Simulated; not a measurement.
## (6,6) carbon nanotube bundle (120 atoms): support functions against a reference

Aim: test how closely localised support functions follow the reference on (6,6) carbon nanotube bundle (120 atoms), and at what cost. A setting counts as converged where the r.m.s. difference of forces stays under 1 % of the r.m.s. force.

Main program and level: unnamed code; Kohn-Sham DFT, PBE+D4, PAW (set soft_2), plane waves.

## 1. The starting structure

The cell holds 120 atoms: 120 C. Its edges and angles: a = 11.438 Å, b = 11.438 Å, c = 12.136 Å, α = 90.0°, β = 90.0°, γ = 120.0°. It derives from C (graphene). Graphene sheet (a = 2.46 Å) rolled into a (6,6) tube of diameter 8.14 Å, 5 periods, hexagonal bundle with 3.3 Å between walls; minimised with a classical potential (one cell length free).

## 2. Plane-wave single point

This run is the reference for what follows, at a cutoff of 420 eV.

Contents of input.yaml:

```yaml
crystal:
  lattice:
    - [11.43761, 0.0, 0.0]
    - [-5.71881, 9.90526, 0.0]
    - [0.0, 0.0, 12.13617]
  atoms:
    - { symbol: C, position: [0.3833, 0.07084, 0.10675] }
    - { symbol: C, position: [0.40183, 0.13956, 0.00675] }
    - { symbol: C, position: [0.40183, 0.26228, 0.20675] }
    - { symbol: C, position: [0.3833, 0.31245, 0.10675] }
    - { symbol: C, position: [0.31245, 0.3833, 0.10675] }
    - { symbol: C, position: [0.26228, 0.40183, 0.20675] }
    - { symbol: C, position: [0.13956, 0.40183, 0.00675] }
    - { symbol: C, position: [0.07084, 0.3833, 0.10675] }
    - { symbol: C, position: [0.92916, 0.31245, 0.10675] }
    - { symbol: C, position: [0.86044, 0.26228, 0.20675] }
    - { symbol: C, position: [0.73772, 0.13956, 0.00675] }
    - { symbol: C, position: [0.68755, 0.07084, 0.10675] }
    - { symbol: C, position: [0.6167, 0.92916, 0.10675] }
    - { symbol: C, position: [0.59817, 0.86044, 0.20675] }
    - { symbol: C, position: [0.59817, 0.73772, 0.20675] }
    - { symbol: C, position: [0.6167, 0.68755, 0.10675] }
    - { symbol: C, position: [0.68755, 0.6167, 0.10675] }
    - { symbol: C, position: [0.73772, 0.59817, 0.20675] }
    - { symbol: C, position: [0.86044, 0.59817, 0.00675] }
    - { symbol: C, position: [0.92916, 0.6167, 0.10675] }
    - { symbol: C, position: [0.07084, 0.68755, 0.10675] }
    - { symbol: C, position: [0.13956, 0.73772, 0.00675] }
    - { symbol: C, position: [0.26228, 0.86044, 0.00675] }
    - { symbol: C, position: [0.31245, 0.92916, 0.10675] }
    - { symbol: C, position: [0.3833, 0.07084, 0.30675] }
    - { symbol: C, position: [0.40183, 0.13956, 0.20675] }
    - { symbol: C, position: [0.40183, 0.26228, 0.40675] }
    - { symbol: C, position: [0.3833, 0.31245, 0.30675] }
    - { symbol: C, position: [0.31245, 0.3833, 0.30675] }
    - { symbol: C, position: [0.26228, 0.40183, 0.40675] }
    - { symbol: C, position: [0.13956, 0.40183, 0.20675] }
    - { symbol: C, position: [0.07084, 0.3833, 0.30675] }
    - { symbol: C, position: [0.92916, 0.31245, 0.30675] }
    - { symbol: C, position: [0.86044, 0.26228, 0.40675] }
    - { symbol: C, position: [0.73772, 0.13956, 0.20675] }
    - { symbol: C, position: [0.68755, 0.07084, 0.30675] }
    - { symbol: C, position: [0.6167, 0.92916, 0.30675] }
    - { symbol: C, position: [0.59817, 0.86044, 0.40675] }
    - { symbol: C, position: [0.59817, 0.73772, 0.40675] }
    - { symbol: C, position: [0.6167, 0.68755, 0.30675] }
    - { symbol: C, position: [0.68755, 0.6167, 0.30675] }
    - { symbol: C, position: [0.73772, 0.59817, 0.40675] }
    - { symbol: C, position: [0.86044, 0.59817, 0.20675] }
    - { symbol: C, position: [0.92916, 0.6167, 0.30675] }
    - { symbol: C, position: [0.07084, 0.68755, 0.30675] }
    - { symbol: C, position: [0.13956, 0.73772, 0.20675] }
    - { symbol: C, position: [0.26228, 0.86044, 0.20675] }
    - { symbol: C, position: [0.31245, 0.92916, 0.30675] }
    - { symbol: C, position: [0.3833, 0.07084, 0.50675] }
    - { symbol: C, position: [0.40183, 0.13956, 0.40675] }
    - { symbol: C, position: [0.40183, 0.26228, 0.60675] }
    - { symbol: C, position: [0.3833, 0.31245, 0.50675] }
    - { symbol: C, position: [0.31245, 0.3833, 0.50675] }
    - { symbol: C, position: [0.26228, 0.40183, 0.60675] }
    - { symbol: C, position: [0.13956, 0.40183, 0.40675] }
    - { symbol: C, position: [0.07084, 0.3833, 0.50675] }
    - { symbol: C, position: [0.92916, 0.31245, 0.50675] }
    - { symbol: C, position: [0.86044, 0.26228, 0.60675] }
    - { symbol: C, position: [0.73772, 0.13956, 0.40675] }
    - { symbol: C, position: [0.68755, 0.07084, 0.50675] }
    - { symbol: C, position: [0.6167, 0.92916, 0.50675] }
    - { symbol: C, position: [0.59817, 0.86044, 0.60675] }
    - { symbol: C, position: [0.59817, 0.73772, 0.60675] }
    - { symbol: C, position: [0.6167, 0.68755, 0.50675] }
    - { symbol: C, position: [0.68755, 0.6167, 0.50675] }
    - { symbol: C, position: [0.73772, 0.59817, 0.60675] }
    - { symbol: C, position: [0.86044, 0.59817, 0.40675] }
    - { symbol: C, position: [0.92916, 0.6167, 0.50675] }
    - { symbol: C, position: [0.07084, 0.68755, 0.50675] }
    - { symbol: C, position: [0.13956, 0.73772, 0.40675] }
    - { symbol: C, position: [0.26228, 0.86044, 0.40675] }
    - { symbol: C, position: [0.31245, 0.92916, 0.50675] }
    - { symbol: C, position: [0.3833, 0.07084, 0.70675] }
    - { symbol: C, position: [0.40183, 0.13956, 0.60675] }
    - { symbol: C, position: [0.40183, 0.26228, 0.80675] }
    - { symbol: C, position: [0.3833, 0.31245, 0.70675] }
    - { symbol: C, position: [0.31245, 0.3833, 0.70675] }
    - { symbol: C, position: [0.26228, 0.40183, 0.80675] }
    [... 36 atom lines left out ...]
    - { symbol: C, position: [0.86044, 0.59817, 0.80675] }
    - { symbol: C, position: [0.92916, 0.6167, 0.90675] }
    - { symbol: C, position: [0.07084, 0.68755, 0.90675] }
    - { symbol: C, position: [0.13956, 0.73772, 0.80675] }
    - { symbol: C, position: [0.26228, 0.86044, 0.80675] }
    - { symbol: C, position: [0.31245, 0.92916, 0.90675] }
kpoints:
  mp_grid: { grid: [2, 2, 1] }
hamiltonian:
  xc: pbe
  dispersion: d4
scf:
  occupations: { method: fermi_dirac, width: 0.05 }
output:
  forces: true
  stress: true
  populations: true
  dos:
    method: { smearing: { sigma: 0.08 } }
    de: 0.1
    projected: { site_lists: { C: [C] } }
  eigenvalues: true
  write_density: true
  write_potential: true
  volumetric_format: npy
  elf: true
```

Launch:

```sh
$ dft run input.yaml --threads 4 --pin off --max-ram 8192MiB --backend cpu --events-out ev --progress --plain --runs-dir out
```

Numbers of over 12 decimals in the logs are rounded to 6 here.

The log of the run:

```text
Warning: the atoms were moved onto the symmetric positions of the space group found under crystal.symmetry.tolerance 1.0e-5 (fractional; no operation is sought that the atoms, as they stand in a round, miss by more than twice it, and no atom is moved by as much as it), and the run uses the moved positions. [...]
Engine: dft, aarch64-unknown-linux-gnu
Pseudopotentials: kind: paw
Pseudopotential: C, paw, valence charge 4, recommended cutoff 420 eV (normal), C.paw
[... 5 lines on functional and potentials left out ...]
Crystal: 120 atoms, lattice volume = 1374.937 Å³
Basis set: ecut = 420 eV, 26891 PW (Γ), exchange–correlation on 160×160×180 points (8 copies of the dense FFT grid, shifted against one another)
Bands: 360, of which v1, the nominal top of the filled ones, is band 240 counted from 1 (239 counted from 0)
Symmetry: 120 space group operations
Space group: P6/mmm (ITA 191), of the structure as read, at distance tolerance 1.1e-4 Å
k-points: 2 of 4
[... 3 lines on functional and potentials left out ...]
Initial density: superposition of atomic densities (neutral atoms: chi_scale 0, normalization atom), corrected by the library's trained network
Initial wavefunctions: pseudopotential atomic-orbital guess
Functional: x = pbe(κ = 0.804, μ = 0.219515), c = pbe(β = 0.066725)
SCF iter   1: F=—  HF=-30113.215266 eV  |F-HF|=—  |Δ(HF+E_count)|=         —  Δρ=4.57e-3  dr2=2.83e-1  ethr=1.77e-3  ⟨swp⟩=10.0  Hψ=4335  notcnv=0  defer=125
preconditioner: auto → Resta (q_TF=auto, 2.289 Å⁻¹)  ε∞=3.1  [insulator: Δε(μ)=1.850 eV  Ē_g=15.189 eV  σ=0.050 eV  W_gap=1.00  n_scr=290 (ndim 8)  ℏωp=21.9 eV  f_vac=0.259  D(μ)=0.00/eV (n_scr^D=0)  ε∞_Penn≈3.1  vacuum switching on, ρ_ref=1.7e-2 e/Å³]
SCF iter   2: F=—  HF=-30113.257387 eV  |F-HF|=—  |Δ(HF+E_count)|=   4.21e-2  Δρ=2.16e-3  dr2=4.36e-2  ethr=5.89e-5  ⟨swp⟩=2.0  Hψ=1081  notcnv=0  defer=163
SCF iter   3: F=—  HF=-30113.291433 eV  |F-HF|=—  |Δ(HF+E_count)|=   3.40e-2  Δρ=5.01e-4  dr2=2.87e-3  ethr=9.08e-6  ⟨swp⟩=2.0  Hψ=862  notcnv=0  defer=163
SCF iter   4: F=—  HF=-30113.296747 eV  |F-HF|=—  |Δ(HF+E_count)|=   5.31e-3  Δρ=1.45e-4  dr2=3.35e-4  ethr=5.97e-7  ⟨swp⟩=2.0  Hψ=886  notcnv=0  defer=163
SCF iter   5: F=—  HF=-30113.296826 eV  |F-HF|=—  |Δ(HF+E_count)|=   7.94e-5  Δρ=3.76e-5  dr2=2.18e-5  ethr=6.98e-8  ⟨swp⟩=2.0  Hψ=988  notcnv=0  defer=163
SCF iter   6: F=—  HF=-30113.297277 eV  |F-HF|=—  |Δ(HF+E_count)|=   4.51e-4  Δρ=8.17e-6  dr2=9.48e-7  ethr=4.53e-9  ⟨swp⟩=2.0  Hψ=856  notcnv=0  defer=163
SCF iter   7: F=-30113.297278 eV  HF=-30113.297278 eV  |F-HF|=1.15e-8  |Δ(HF+E_count)|=   1.03e-6  Δρ=1.01e-6  dr2=1.30e-8  ethr=2.08e-11  ⟨swp⟩=27.0  Hψ=7749  notcnv=0
SCF 1 converged in 7 iterations: F = -30113.297278 eV  dr2 = 1.30e-8
  greatest PAW one-centre occupation: 0.682 electrons in one spin orbital (limit 2), on the C atom at site 100 (counted from 0), in its partial waves of l = 0
WARN: The output density's exchange-correlation potential varies sharply where the density is thin. Do not read a vacuum level from v_tot or v_xc, or from such a field of the output density. On a cell that repeats whose density bears no net charge and no dipole along the vacuum's axis use v_es (v_loc + v_h of the components); [...]
SCF converged after 7 iterations
Free energy (F): -30113.297278 eV
Harris-Foulkes:  -30113.297278 eV  (|F-HF|=1.15e-8)
Internal energy: -30113.297278 eV  (E = F + TS)
E sigma→0 (E₀):  -30113.297278 eV
Entropy (-TS):   -0.000000 eV (-0.000 meV/atom)
Fermi energy:    4.527066 eV
--- Per-component energies (eV) ---
  E_band       = -2314.672950
  E_kinetic    = 11070.404291
  E_local      = -34236.997804  (includes V_loc(G=0)·N_el)
  E_nonlocal   = 3316.386058
  E_hartree    = 12776.260058
  E_xc         = -5799.039718
  E_vxc        = -7181.819130  (∫ρ·V_xc dr)
  E_paw        = -11936.657569  (= ΣΔE_a)
  E_vpaw       = -835.161335  (= ΣTr[D̂ρ^β])
  E_aug_tail   = 0.001029  (compensation charges beyond the density's cutoff)
  E_ewald      = -5286.722488
  E_disp       = -16.931136  (pairwise vdW)
  E_smearing   = -0.000000  (= −TS)
  E_closure    = -0.000000  (closes the sum)
  Σ components = -30113.297278   (vs F -30113.297278, Δ=0.00e0)
--- Forces (eV/Å), atoms counted from 1 ---
  atom   1  C      0.27692865    -0.16887416     0.00000000
  atom   2  C      0.16440719     0.26877562     0.00000000
  atom   3  C      0.31497011     0.00799315     0.00000000
  atom   4  C     -0.00778516     0.32426432     0.00000000
  atom   5  C      0.28471364     0.15539016     0.00000000
  atom   6  C     -0.15056292     0.27676862     0.00000000
  atom   7  C      0.15056278     0.27676869    -0.00000000
  atom   8  C     -0.28471372     0.15539002     0.00000000
  atom   9  C      0.00778499     0.32426433     0.00000000
  atom  10  C     -0.31497011     0.00799300     0.00000000
  atom  11  C     -0.16440733     0.26877554    -0.00000000
  atom  12  C     -0.27692856    -0.16887430    -0.00000000
  atom  13  C     -0.27692865     0.16887416    -0.00000000
  atom  14  C     -0.16440719    -0.26877562     0.00000000
[...]
atom 119  C      0.16440733    -0.26877554    -0.00000000
  atom 120  C      0.27692856     0.16887430     0.00000000
  max |Σ_I F_I| component: 3.05e-15 eV/Å
--- Stress (GPa, compression-positive) ---
        6.342743       0.000000       0.000000
        0.000000       6.342743       0.000000
        0.000000       0.000000      15.168071
  P = ⅓ Tr σ = 9.2845 GPa (92.845 kbar)
--- Band table (eV) ---
  k-point 0: bands = ["-15.5631", "-15.3267", "-15.3267", "-14.8326", [... 344 levels ...], "13.3921", "13.3921", "13.4667", "13.4667", "13.4735", "13.4735", "13.4735", "13.4735", "13.5461", "13.7408", "13.8301", "13.8301"]
  k-point 1: bands = ["-15.5277", "-15.3791", "-15.3428", "-14.8192", [... 344 levels ...], "13.2382", "13.2382", "13.2606", "13.2606", "13.3491", "13.4077", "13.4077", "13.4195", "13.4329", "13.4329", "13.6133", "13.6133"]
--- Löwdin populations: 120 sites ---
  site symbol       q [e]
     0      C      3.9604
     1      C      3.9589
     2      C      3.9589
[...]
119      C      3.9604
  spilling = 0.010090 (of n_electrons = 480.000000)
```

The job ended after 60 s (4 threads of Arm Neoverse V1, shared host; peak memory 4.7 GiB; 3.8 min of CPU time).

The program notes that positions were snapped to a detected symmetry and the exchange-correlation potential is rough where the density is thin.

Numbers from this run:

```yaml
free_energy: -30113.2973 eV
free_energy_per_atom: -250.9441 eV/atom
scf_cycles: 7
pressure: 9.285 GPa
r_m_s_force_component: 0.1846 eV/Å
longest_force: 0.3244 eV/Å
fermi_energy: 4.527 eV
spilling_of_the_projection: 0.01009
```

The r.m.s. force component of 0.18 eV/Å sets the scale for the differences below.

## 3. Support functions low

With localised support functions most steps grow linearly with size, though the diagonalisation grows faster unless the density matrix is cut; this run measures error and cost at this size. The level low gives here a grid of 54×54×54 points and a radius of 3.47 Å.

This step: Kohn-Sham DFT, PBE+D4, PAW (set soft_2), localised support functions (low).

input.yaml, the sections that differ from step 2:

```yaml
scf:
  occupations: { method: fermi_dirac, width: 0.05 }
  eigensolver: { kind: { support_functions: { accuracy: low } } }
  max_iter: 150
output:
  forces: true
  eigenvalues: true
# crystal, kpoints, hamiltonian: as in step 2
```

The log of the run:

```text
Warning: scf.eigensolver.kind.support_functions: disabling space-group detection — the functions' gradient is summed over unrotated k-points, so no spatial operation reduces the k-mesh or symmetrises the density; time reversal is kept, so that k and −k are solved as one point where they differ and the mesh holds both, and exact exchange and, on two spinor components, a DFT+U term hold to it where the run has them: [...]
settings of this run that can trade accuracy for cost: scf.eigensolver.kind.support_functions; scf.eigensolver.kind.support_functions.accuracy: low [...]
[...]
Crystal: 120 atoms, lattice volume = 1374.937 Å³
Basis set: ecut = 420 eV, 26891 PW (Γ), exchange–correlation on 160×160×180 points (8 copies of the dense FFT grid, shifted against one another)
Bands: 288, of which v1, the nominal top of the filled ones, is band 240 counted from 1 (239 counted from 0)
Symmetry: 1 space group operations
k-points: 4
[...]
Eigensolver: Support functions (low, 54×54×54 points, laid for a spacing of at most 0.228497 Å, radius 3.473559 Å, 20 sites without an atom, 1 species' potentials softened for the grid, 1 wholly corrected for its errors in the mean over positions, 1 with the egg-box correction, energy correction by stochastic trace)
[...]
SCF iter   1: F=—  HF=-30143.741261 eV  |F-HF|=—  |Δ(HF+E_count)|=         —  Δρ=9.63e-2  dr2=1.26e2  ethr=1.00e-1
[...]
SCF iter  10: F=—  HF=-30113.734132 eV  |F-HF|=—  |Δ(HF+E_count)|=   1.93e-3  Δρ=5.51e-5  dr2=9.32e-5  ethr=1.17e-7  κ⁻¹=4.8e-6(r=7)
SCF iter  11: F=-30113.735647 eV  HF=-30113.735330 eV  |F-HF|=3.17e-4  |Δ(HF+E_count)|=   1.20e-3  Δρ=2.53e-5  dr2=1.62e-5  ethr=1.94e-8
SCF 1 converged in 11 iterations: F = -30113.748696 eV  dr2 = 1.62e-5
[...]
SCF converged after 11 iterations
Stability not checked: this state was not tested for a lower state beside it, because the mixer in use, unlike msr1, does not test its closes by its own steps (another_mixer; see scf.mixing.algorithm and scf.lower_state_search)
Free energy (F): -30113.748696 eV
[...]
Internal energy: -30113.748696 eV  (E = F + TS)
E sigma→0 (E₀):  -30113.748696 eV
Entropy (-TS):   -0.000000 eV (-0.000 meV/atom)
Fermi energy:    4.526682 eV
[...]
Σ components = -30113.748696   (vs F -30113.748696, Δ=0.00e0)
--- Forces (eV/Å), atoms counted from 1 ---
  atom   1  C      0.27334812    -0.16343013    -0.00082525
  atom   2  C      0.16598671     0.26564176     0.00016182
  atom   3  C      0.31778824     0.00404669     0.00035691
  atom   4  C     -0.01542469     0.32890473    -0.00015310
[...]
atom 120  C      0.27809422     0.16507261    -0.00075401
  max |Σ_I F_I| component: 5.97e-3 eV/Å
--- Band table (eV) ---
[...]
```

Wall time 2.2 min (4 threads); peak memory 3.3 GiB.

The program notes that the band table was not solved further than the SCF left it and it switched symmetry off.

Keys that differ from the reference: support_functions.accuracy = "low" and scf.max_iter = 150.

Forces differ from the reference by 3.2 meV/Å r.m.s., 1.7 % of their size, over a tolerance of 1 %; the energy by -3.8 meV/atom. It took 2.2 min and 11 cycles; the reference's time can't be set against it, since the two runs asked for unlike analyses.

## 4. Support functions medium

The level medium is asked for. Here it resolves to the same grid and radius as in the run with support functions low, so the basis is not new.

This step: Kohn-Sham DFT, PBE+D4, PAW (set soft_2), localised support functions (medium).

input.yaml, the sections that differ from step 3:

```yaml
scf:
  occupations: { method: fermi_dirac, width: 0.05 }
  eigensolver: { kind: { support_functions: { accuracy: medium } } }
  max_iter: 150
# crystal, kpoints, hamiltonian, output: as in step 3
```

The log of the run:

```text
[...]
Crystal: 120 atoms, lattice volume = 1374.937 Å³
Basis set: ecut = 420 eV, 26891 PW (Γ), exchange–correlation on 160×160×180 points (8 copies of the dense FFT grid, shifted against one another)
Bands: 288, of which v1, the nominal top of the filled ones, is band 240 counted from 1 (239 counted from 0)
Symmetry: 1 space group operations
k-points: 4
[...]
Eigensolver: Support functions (medium, 54×54×54 points, laid for a spacing of at most 0.228497 Å, radius 3.473559 Å, 20 sites without an atom, 1 species' potentials softened for the grid, 1 wholly corrected for its errors in the mean over positions, 1 with the egg-box correction, energy correction by stochastic trace)
[...]
SCF iter   1: F=—  HF=-30143.735370 eV  |F-HF|=—  |Δ(HF+E_count)|=         —  Δρ=9.63e-2  dr2=1.26e2  ethr=1.00e-1
[...]
SCF iter  11: F=—  HF=-30113.735703 eV  |F-HF|=—  |Δ(HF+E_count)|=   1.17e-3  Δρ=2.54e-5  dr2=1.64e-5  ethr=1.94e-8  κ⁻¹=1.2e-5(r=7)
SCF iter  12: F=-30113.737092 eV  HF=-30113.736951 eV  |F-HF|=1.41e-4  |Δ(HF+E_count)|=   1.25e-3  Δρ=1.10e-5  dr2=2.11e-6  ethr=3.41e-9
SCF 1 converged in 12 iterations: F = -30113.748718 eV  dr2 = 2.11e-6
[...]
SCF converged after 12 iterations
[...]
Free energy (F): -30113.748718 eV
[...]
Internal energy: -30113.748718 eV  (E = F + TS)
E sigma→0 (E₀):  -30113.748718 eV
Entropy (-TS):   -0.000000 eV (-0.000 meV/atom)
Fermi energy:    4.526628 eV
[...]
Σ components = -30113.748718   (vs F -30113.748718, Δ=0.00e0)
--- Forces (eV/Å), atoms counted from 1 ---
  atom   1  C      0.27342574    -0.16360162    -0.00081555
  atom   2  C      0.16578925     0.26600911     0.00021673
  atom   3  C      0.31777043     0.00383493     0.00031712
  atom   4  C     -0.01541199     0.32893939    -0.00024540
[...]
atom 120  C      0.27787006     0.16510865    -0.00068006
  max |Σ_I F_I| component: 4.95e-3 eV/Å
--- Band table (eV) ---
[...]
```

It took 2.4 min on 4 threads; peak memory 3.4 GiB; 9.3 min of CPU time.

Keys that differ from the reference: support_functions.accuracy = "medium" and scf.max_iter = 150.

Forces differ from the reference by 3.1 meV/Å r.m.s., 1.7 % of their size, over a tolerance of 1 %; the energy by -3.8 meV/atom. It took 2.4 min and 12 cycles; the reference's time can't be set against it, since the two runs asked for unlike analyses.

## 5. Support functions medium, radius 2.95 Å

The radius confines each support function; a larger one gives more freedom and more work per atom.

input.yaml, the sections that differ from step 4:

```yaml
scf:
  occupations: { method: fermi_dirac, width: 0.05 }
  eigensolver: { kind: { support_functions: { accuracy: medium, radius: 2.95 } } }
  max_iter: 150
# crystal, kpoints, hamiltonian, output: as in step 4
```

The log of the run:

```text
Warning: scf.eigensolver.kind.support_functions: disabling space-group detection — the functions' gradient is summed over unrotated k-points, so no spatial operation reduces the k-mesh or symmetrises the density; time reversal is kept, so that k and −k are solved as one point where they differ and the mesh holds both, and exact exchange and, on two spinor components, a DFT+U term hold to it where the run has them: [...]
settings of this run that can trade accuracy for cost: scf.eigensolver.kind.support_functions [...]
Engine: dft, aarch64-unknown-linux-gnu
Pseudopotentials: kind: paw
Pseudopotential: C, paw, valence charge 4, recommended cutoff 420 eV (normal), C.paw
[... 5 lines on functional and potentials left out ...]
Error: SCF: the radius of support functions is under 3.30 Å, the least for these sites at the functions' level (scf.eigensolver.kind.support_functions.accuracy). Use scf.eigensolver.kind: auto, or type scf.eigensolver.kind.support_functions.radius at least as long, [...]
```

It took 2.7 s on 4 threads; peak memory 0.23 GiB.

The program refuses radii under 3.30 Å for these atoms at this level.

(Part 1 of 2 ends here.)

[Logs are printed without paths, hosts, clocks, repeated set-up lines and the standing remarks that a program may print on its own settings, such as how far it seeks lower states.]

[Hosts, paths, dates, database ids (printed as entryN), source tags and the programs' standing remarks are cut or masked in the printed files.]
